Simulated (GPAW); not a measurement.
# Work function of 1T-FeI2 monolayer at several levels

How far do functional and basis move the work function of 1T-FeI2 monolayer?

Program: GPAW 26.7.0. Level of theory: GPAW, PAW setups; layer in a repeated cell with vacuum, relaxation of atoms and in-plane cell, in the first sound run; inputs show where later runs differ. Results are calculated unless marked as measured.

This is a report of a sequence of runs, with most program output left out.

### 1. The starting structure

The cell holds 3 atoms: 2 I and 1 Fe. Cell: a = 3.708 Å, b = 3.708 Å, c = 17.171 Å, α = 90.0°, β = 90.0°, γ = 120.0°. Vacuum lies along c.

### 2. Relaxing the atoms

Forces are removed first; all later runs use this geometry.

Contents of run.py:

```python
import json
import numpy as np
from ase import Atoms
from ase.filters import FrechetCellFilter
from ase.optimize import BFGS
from gpaw import GPAW, PW

slab = Atoms(
    ['I', 'Fe', 'I'],
    positions=[
        [1.85398, 1.07040, 7.00000],
        [0.00000, 0.00000, 8.58553],
        [-0.00000, 2.14079, 10.17105]],
    cell=[[3.70796, 0.0, 0.0], [-1.85398, 3.21119, 0.0], [0.0, 0.0, 17.1711]],
    pbc=[True, True, True],
    magmoms=[0.0, 4.0, 0.0])

slab.calc = GPAW(mode=PW(600), xc='PBE', kpts={'size': (9, 9, 1), 'gamma': True},
                 occupations={'name': 'fermi-dirac', 'width': 0.05}, nbands='160%',
                 convergence={'density': 1e-05}, maxiter=200,
                 symmetry={'tolerance': 1e-3}, txt='slab.txt')
result = {}
# The in-plane cell is free; stress needs a cell that repeats along all three vectors
path = []
opt = BFGS(FrechetCellFilter(slab, mask=[1, 1, 0, 0, 0, 1]), maxstep=0.2)
opt.attach(lambda: path.append((slab.get_potential_energy(), slab.positions.tolist(), slab.get_forces().tolist())))
result['relaxed'] = bool(opt.run(fmax=0.02, steps=45))
result['path'] = path
result['cell'] = slab.cell.tolist()
print('in-plane lattice', slab.cell.cellpar().round(4)[[0, 1, 5]])
energy = slab.get_potential_energy()
fermi = slab.calc.get_fermi_level()
v = slab.calc.get_electrostatic_potential().mean((0, 1)) - fermi
n = slab.calc.get_pseudo_density().mean((0, 1))
L = slab.cell[2, 2]
z = np.arange(len(v)) * L / len(v)
low, high = slab.positions[:, 2].min(), slab.positions[:, 2].max()
below, above = np.interp([low - 4.8, high + 4.8], z, v)
slopes = [np.interp(x, z, np.gradient(v, z)) for x in (low - 4.8, high + 4.8)]
eps = np.array([[slab.calc.get_eigenvalues(k, s) for k in range(len(slab.calc.get_ibz_k_points()))]
                for s in range(slab.calc.get_number_of_spins())]) - fermi
top, bottom = eps[eps < 0].max(), eps[eps > 0].min()
dipole = slab.get_dipole_moment()[2]
print(f'energy {energy:.4f} eV, Fermi level {fermi:.4f} eV, dipole {dipole:.5f} e A')
print(f'potential 4.8 A off the faces, from the Fermi level: lower {below:.4f} eV, upper {above:.4f} eV')
print(f'slope of the potential there: lower {slopes[0]:.5f}, upper {slopes[1]:.5f} eV/A')
print(f'nearest levels on the mesh: {top:.4f} and {bottom:.4f} eV')
print('magnetic moment', round(slab.get_magnetic_moment(), 3))
result.update(energy=energy, fermi=fermi, dipole=dipole, below=below, above=above, slopes=slopes, edges=[top, bottom],
              z=z.tolist(), v=v.tolist(), n=n.tolist(), positions=slab.positions.tolist(),
              forces=slab.get_forces(apply_constraint=False).tolist(), moments=slab.get_magnetic_moments().tolist())
json.dump(result, open('result.json', 'w'))
```

Launch:

```console
OMP_NUM_THREADS=1 OPENBLAS_NUM_THREADS=1 python run.py
```

Elapsed: 8.1 min, on 1 thread of INTEL XEON PLATINUM 8581C at 2.10GHz (Emerald Rapids), shared host; peak memory 0.5 GiB.

This step gave:

- dipole along the normal: -5.30e-4 e·Å
- levels nearest the Fermi level on the mesh: -0.03025, 0.01025 eV from the Fermi level
- site moments: 0.1312, 3.312, 0.1312 μB
- sum of the site moments: 3.574 μB

Table of electrostatic potential energy of an electron (without an applied field's), less the Fermi level, planar mean by z:

z (Å), electrostatic potential energy of an electron (without an applied field's), less the Fermi level, planar mean (eV) and a bar from the least value:
```
        0        4.9 ##############################
        1        4.9 ##############################
        2        4.9 ##############################
        3        4.9 ##############################
        4        4.9 ##############################
        5        4.8 ##############################
        6        1.8 #########################
        7      -15.7 
        8       -2.9 ###################
        9       -4.3 #################
       10      -13.9 ###
       11       -0.2 #######################
       12        4.7 ##############################
       13        4.9 ##############################
       14        4.9 ##############################
       15        4.9 ##############################
       16        4.9 ##############################
       17        4.9 ##############################
```

The pseudo valence density, planar mean by z:

```tsv
z (Å)	pseudo valence density, planar mean (e/Å³)
0.00	0
0.53	0
0.88	0
1.40	0
1.75	8.2e-7
2.28	2.5e-6
2.80	1.3e-5
3.15	3.5e-5
3.68	1.6e-4
4.21	7.7e-4
4.56	0.00216
5.08	0.0103
5.43	0.0288
5.96	0.120
6.48	0.273
6.83	0.161
7.36	0.296
7.88	0.280
8.24	0.375
8.76	0.526
9.11	0.293
9.64	0.320
10.16	0.140
10.51	0.238
11.04	0.179
11.56	0.0476
11.91	0.0173
12.44	0.00363
12.79	0.00129
13.32	2.7e-4
13.84	5.9e-5
14.19	2.1e-5
14.72	4.8e-6
15.24	7.7e-7
15.59	0
16.12	0
16.47	0
17.00	0
```

Site moment by atom:

```tsv
atom	site moment (μB)
I1	0.13
Fe2	3.31
I3	0.13
```

The relaxation lowered the energy of the cell by 0.459 eV (energies extrapolated to zero smearing; the optimiser's log prints free energies). The largest force left on a free atom is 0.0014 eV/Å.

### 3. Plane waves, PBE

The work function is the vacuum plateau of the electrostatic potential less the Fermi level; a dipole layer lets the two faces have plateaus of their own.

This step: GPAW, PAW setups; slab in vacuum (GPAW 26.7.0).

The cell differs from the one that the last finished run ended in (c 17.171 → 17.228 Å).

Changes to run.py since step 2:

```diff
@@ -3,4 +3,2 @@
 from ase import Atoms
-from ase.filters import FrechetCellFilter
-from ase.optimize import BFGS
 from gpaw import GPAW, PW
@@ -10,22 +8,15 @@
     positions=[
-        [1.85398, 1.07040, 7.00000],
-        [0.00000, 0.00000, 8.58553],
-        [-0.00000, 2.14079, 10.17105]],
-    cell=[[3.70796, 0.0, 0.0], [-1.85398, 3.21119, 0.0], [0.0, 0.0, 17.1711]],
-    pbc=[True, True, True],
+        [2.01620, 1.16406, 7.00000],
+        [-0.00000, -0.00000, 8.61378],
+        [-0.00000, 2.32810, 10.22756]],
+    cell=[[4.03239, 0.0, 0.0], [-2.0162, 3.49215, 0.0], [0.0, 0.0, 17.2276]],
+    pbc=[True, True, False],
     magmoms=[0.0, 4.0, 0.0])
 
-slab.calc = GPAW(mode=PW(600), xc='PBE', kpts={'size': (9, 9, 1), 'gamma': True},
+slab.calc = GPAW(mode=PW(400), xc='PBE', kpts={'size': (9, 9, 1), 'gamma': True},
                  occupations={'name': 'fermi-dirac', 'width': 0.05}, nbands='160%',
                  convergence={'density': 1e-05}, maxiter=200,
+                 poissonsolver={'dipolelayer': 'xy'},
                  symmetry={'tolerance': 1e-3}, txt='slab.txt')
 result = {}
-# The in-plane cell is free; stress needs a cell that repeats along all three vectors
-path = []
-opt = BFGS(FrechetCellFilter(slab, mask=[1, 1, 0, 0, 0, 1]), maxstep=0.2)
-opt.attach(lambda: path.append((slab.get_potential_energy(), slab.positions.tolist(), slab.get_forces().tolist())))
-result['relaxed'] = bool(opt.run(fmax=0.02, steps=45))
-result['path'] = path
-result['cell'] = slab.cell.tolist()
-print('in-plane lattice', slab.cell.cellpar().round(4)[[0, 1, 5]])
 energy = slab.get_potential_energy()
```

It took 28 s on 1 thread; peak memory 0.25 GiB.

This step gave:

```yaml
dipole_along_the_normal: -4.32e-4 e·Å
levels_nearest_the_fermi_level_on_the_mesh: -0.03021, 0.01017 eV from the Fermi level
upper_work_function: 4.942 eV
lower_work_function: 4.936 eV
site_moments: 0.1308, 3.310, 0.1308 μB
sum_of_the_site_moments: 3.572 μB
```

Electrostatic potential energy of an electron (without an applied field's), less the Fermi level, planar mean against z:

z (Å), electrostatic potential energy of an electron (without an applied field's), less the Fermi level, planar mean (eV) and a bar from the least value:
```
      0.0        4.9 ##############################
      0.5        4.9 ##############################
      1.0        4.9 ##############################
      1.5        4.9 ##############################
      2.0        4.9 ##############################
      2.5        4.9 ##############################
      3.0        4.9 ##############################
      3.5        4.9 ##############################
      4.0        4.9 ##############################
      4.5        4.9 ##############################
      5.0        4.8 ##############################
      5.5        4.3 #############################
      6.0        2.0 ##########################
      6.5       -6.0 ##############
      7.0      -15.8 
      7.5       -7.3 ############
      8.0       -2.9 ###################
      8.5       -7.4 ############
      9.0       -4.6 ################
      9.5       -3.7 #################
     10.0      -13.3 ####
     10.5      -11.8 ######
     11.0       -0.6 ######################
     11.5        3.6 ############################
     12.0        4.6 ##############################
     12.5        4.9 ##############################
     13.0        4.9 ##############################
     13.5        4.9 ##############################
     14.0        4.9 ##############################
     14.5        4.9 ##############################
     15.0        4.9 ##############################
     15.5        4.9 ##############################
     16.0        4.9 ##############################
     16.5        4.9 ##############################
     17.0        4.9 ##############################
```

The pseudo valence density, planar mean by z:

```tsv
z (Å)	pseudo valence density, planar mean (e/Å³)
0.00	0
0.65	0
1.08	0
1.72	7.1e-7
2.37	3.2e-6
3.01	2.2e-5
3.45	7.6e-5
4.09	5.1e-4
4.74	0.00341
5.38	0.0231
5.81	0.0777
6.46	0.270
7.11	0.160
7.54	0.320
8.18	0.326
8.83	0.490
9.48	0.298
9.91	0.270
10.55	0.242
11.20	0.134
11.63	0.0429
12.27	0.00645
12.92	9.5e-4
13.57	1.4e-4
14.00	4.0e-5
14.64	6.3e-6
15.29	9.0e-7
15.94	0
16.37	0
17.01	0
```

The potential is flat to 1.8e-4 eV/Å where it is read, so the vacuum is wide enough.

### 4. Self-consistent run: xc = "RPBE"

The same geometry under RPBE, to see how far the functional moves the levels against the vacuum.

Changes to run.py since step 3:

```diff
@@ -15,3 +15,3 @@
 
-slab.calc = GPAW(mode=PW(400), xc='PBE', kpts={'size': (9, 9, 1), 'gamma': True},
+slab.calc = GPAW(mode=PW(400), xc='RPBE', kpts={'size': (9, 9, 1), 'gamma': True},
                  occupations={'name': 'fermi-dirac', 'width': 0.05}, nbands='160%',
```

Wall time 26 s (1 thread); peak memory 0.25 GiB.

This step gave:

* dipole along the normal: -4.31e-4 e·Å
* levels nearest the Fermi level on the mesh: -0.04113, 0.01806 eV from the Fermi level
* upper work function: 4.844 eV
* lower work function: 4.837 eV
* site moments: 0.1285, 3.329, 0.1285 μB
* sum of the site moments: 3.586 μB

The electrostatic potential energy of an electron (without an applied field's), less the Fermi level, planar mean by z:

```tsv
z (Å)	electrostatic potential energy of an electron (without an applied field's), less the Fermi level, planar mean (eV)
0.0	4.84
0.5	4.84
1.0	4.84
1.5	4.84
2.0	4.84
2.5	4.84
3.0	4.84
3.5	4.84
4.0	4.83
4.5	4.80
5.0	4.68
5.5	4.16
6.0	1.91
6.5	-6.11
7.0	-15.9
7.5	-7.41
8.0	-3.00
8.5	-7.55
9.0	-4.73
9.5	-3.86
10.0	-13.4
10.5	-11.9
11.0	-0.670
11.5	3.51
12.0	4.53
12.5	4.77
13.0	4.83
13.5	4.84
14.0	4.84
14.5	4.84
15.0	4.84
15.5	4.84
16.0	4.84
16.5	4.84
17.0	4.84
```

The pseudo valence density, planar mean by z:

```tsv
z (Å)	pseudo valence density, planar mean (e/Å³)
0.00	0
0.43	0
0.86	0
1.29	0
1.94	1.0e-6
2.37	3.6e-6
2.80	1.3e-5
3.23	4.4e-5
3.66	1.5e-4
4.09	5.3e-4
4.52	0.00184
4.95	0.00642
5.60	0.0428
6.03	0.134
6.46	0.270
6.89	0.151
7.32	0.270
7.75	0.298
8.18	0.326
8.83	0.490
9.26	0.279
9.69	0.320
10.12	0.161
10.55	0.242
10.98	0.210
11.41	0.0777
12.06	0.0121
12.49	0.00343
12.92	9.9e-4
13.35	2.9e-4
13.78	8.2e-5
14.21	2.4e-5
14.64	6.9e-6
15.07	2.2e-6
15.72	0
16.15	0
16.58	0
17.01	0
```

Force by atom:

```tsv
atom	x (eV/Å)	y (eV/Å)	z (eV/Å)	size
I1	0.000	0.000	-0.219	0.219
Fe2	0.000	0.000	0.000	0.000
I3	0.000	0.000	0.219	0.219
```

The upper face's work function is 4.844 eV, against 4.942 eV in the first plane-wave PBE run at this geometry.

### 5. OptPBE vdW: xc = "optPBE-vdW"

The same geometry under optPBE-vdW, to see how far the functional moves the levels against the vacuum (the van der Waals functionals take revPBE setups).

Changes to run.py since step 4:

```diff
@@ -15,3 +15,3 @@
 
-slab.calc = GPAW(mode=PW(400), xc='RPBE', kpts={'size': (9, 9, 1), 'gamma': True},
+slab.calc = GPAW(mode=PW(400), xc='optPBE-vdW', kpts={'size': (9, 9, 1), 'gamma': True},
                  occupations={'name': 'fermi-dirac', 'width': 0.05}, nbands='160%',
```

Wall time 40 s (1 thread); peak memory 0.43 GiB.

Numbers from this step:

* levels nearest the Fermi level on the mesh: -0.02534, 0.009132 eV from the Fermi level
* upper work function: 5.226 eV
* lower work function: 5.220 eV
* site moments: 0.1356, 3.295, 0.1356 μB
* sum of the site moments: 3.566 μB

The upper face's work function is 5.226 eV, against 4.942 eV in the first plane-wave PBE run at this geometry.

### 6. Self-consistent run: xc = "vdW-DF2"

The same geometry under vdW-DF2, to see how far the functional moves the levels against the vacuum (the van der Waals functionals take revPBE setups).

Changes to run.py since step 5:

```diff
@@ -15,3 +15,3 @@
 
-slab.calc = GPAW(mode=PW(400), xc='optPBE-vdW', kpts={'size': (9, 9, 1), 'gamma': True},
+slab.calc = GPAW(mode=PW(400), xc='vdW-DF2', kpts={'size': (9, 9, 1), 'gamma': True},
                  occupations={'name': 'fermi-dirac', 'width': 0.05}, nbands='160%',
```

The job ended after 39 s (1 thread; peak memory 0.43 GiB).

Numbers from this step:

| Quantity | Value |
| --- | --- |
| levels nearest the Fermi level on the mesh | -0.01750, 0.003880 eV from the Fermi level |
| upper work function | 5.494 eV |
| lower work function | 5.488 eV |
| site moments | 0.1405, 3.247, 0.1405 μB |
| sum of the site moments | 3.528 μB |

The electrostatic potential energy of an electron (without an applied field's), less the Fermi level, planar mean by z:

z (Å), electrostatic potential energy of an electron (without an applied field's), less the Fermi level, planar mean (eV) and a bar from the least value:
```
        0        5.5 ##############################
        1        5.5 ##############################
        2        5.5 ##############################
        3        5.5 ##############################
        4        5.5 ##############################
        5        5.3 ##############################
        6        2.4 ##########################
        7      -15.6 
        8       -2.7 ##################
        9       -4.5 ################
       10      -13.2 ###
       11       -0.3 ######################
       12        5.1 #############################
       13        5.5 ##############################
       14        5.5 ##############################
       15        5.5 ##############################
       16        5.5 ##############################
       17        5.5 ##############################
```

The upper face's work function is 5.494 eV, against 4.942 eV in the first plane-wave PBE run at this geometry.

### 7. Self-consistent run: xc = "revPBE"

The same geometry under revPBE, to see how far the functional moves the levels against the vacuum.

Changes to run.py since step 6:

```diff
@@ -15,3 +15,3 @@
 
-slab.calc = GPAW(mode=PW(400), xc='vdW-DF2', kpts={'size': (9, 9, 1), 'gamma': True},
+slab.calc = GPAW(mode=PW(400), xc='revPBE', kpts={'size': (9, 9, 1), 'gamma': True},
                  occupations={'name': 'fermi-dirac', 'width': 0.05}, nbands='160%',
```

Wall time 26 s (1 thread); peak memory 0.25 GiB.

Numbers from this step:

* levels nearest the Fermi level on the mesh: -0.03874, 0.01624 eV from the Fermi level
* upper work function: 4.844 eV
* lower work function: 4.838 eV
* site moments: 0.1287, 3.325, 0.1287 μB
* sum of the site moments: 3.582 μB

The upper face's work function is 4.844 eV, against 4.942 eV in the first plane-wave PBE run at this geometry.

### 8. Self-consistent run: xc = "LDA"

The same geometry under LDA, to see how far the functional moves the levels against the vacuum.

Changes to run.py since step 7:

```diff
@@ -15,3 +15,3 @@
 
-slab.calc = GPAW(mode=PW(400), xc='revPBE', kpts={'size': (9, 9, 1), 'gamma': True},
+slab.calc = GPAW(mode=PW(400), xc='LDA', kpts={'size': (9, 9, 1), 'gamma': True},
                  occupations={'name': 'fermi-dirac', 'width': 0.05}, nbands='160%',
```

Run time: 29 s. Hardware: 1 thread; peak memory 0.24 GiB.

Numbers from this step:

* dipole along the normal: -4.34e-4 e·Å
* levels nearest the Fermi level on the mesh: -0.01735, 0.01816 eV from the Fermi level
* upper work function: 5.195 eV
* lower work function: 5.189 eV
* site moments: 0.1378, 3.263, 0.1378 μB
* sum of the site moments: 3.538 μB

The upper face's work function is 5.195 eV, against 4.942 eV in the first plane-wave PBE run at this geometry.

(Part 1 of 2 ends here.)

[Logs are printed without paths, hosts, clocks, repeated set-up lines and the standing remarks that a program may print on its own settings, such as how far it seeks lower states.]

[Hosts, paths, dates, database ids (printed as entryN), source tags and the programs' standing remarks are cut or masked in the printed files.]
